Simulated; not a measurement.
Some values are withheld and marked by numbers in brackets.

**Lattice dynamics of LiCaCl3 (model cell, started as cubic perovskite with Ca in the octahedra)**

It takes space group Pm-3m (No. 221, cubic). Conventional cell: a = 5.267 Å, b = 5.267 Å, c = 5.267 Å, α = 90.00°, β = 90.00°, γ = 90.00°. Nearest to Li lie 12 Cl at 3.72 Å. Nearest to Ca lie 6 Cl at 2.63 Å. Nearest to Cl lie 2 Ca at 2.63 Å. Farther neighbours and most contacts between anions are not listed.

```yaml
method: DFT PBEsol, scalar-relativistic, plane waves, PAW; PAW set soft_1
program: unnamed code
settings_of_one_run: cutoff 420 eV, 4×4×4 k-mesh, 2×2×2 q-mesh, fixed occupations, PAW set soft 1
cost: 2 runs, 75 s in all on 4 threads of Arm Neoverse V1, shared host (the runs of this entry)
notes: The structure was built from a prototype and need not be the compound’s stable phase. The program’s warnings: vibrations at or below zero. The PAW files were made for PBE and serve the other functionals too. The starting cell was built on a prototype and not taken from a measurement, so the phase need not exist. These are harmonic frequencies at zero temperature: anharmonic shifts, linewidths and thermal expansion are left out.
space_group_within_0p01_a: Pm-3m
volume_per_atom: 29.2 Å³
gap_on_the_k_mesh: 3.74 eV
highest_optical_mode_at_the_zone_centre_no_lo_to_term: [1]
top_of_the_zone_centre_spectrum_with_the_field: 361 cm⁻¹
lowest_optical_zone_centre_mode: -181 cm⁻¹
mean_high_frequency_dielectric_constant: 2.64
largest_born_charge_third_of_the_trace: 2.37 e
lowest_mode_on_the_q_mesh_acoustic_modes_at_gamma_apart: -181 cm⁻¹
highest_frequency_on_the_path_or_at_a_solved_wavevector: 361 cm⁻¹
imaginary_modes_on_the_2x2x2_q_mesh: yes
```

Fill in the bracketed values.

[1] highest optical mode at the zone centre (no LO-TO term) (LiCaCl3 (model cell, started as cubic perovskite with Ca in the octahedra)): 301 cm⁻¹. Without the field, the optical modes at Γ span -181 to 301 cm⁻¹ (negative means imaginary).

[Logs are printed without paths, hosts, clocks, repeated set-up lines and the standing remarks that a program may print on its own settings, such as how far it seeks lower states.]

[Hosts, paths, dates, database ids (printed as entryN), source tags and the programs' standing remarks are cut or masked in the printed files.]
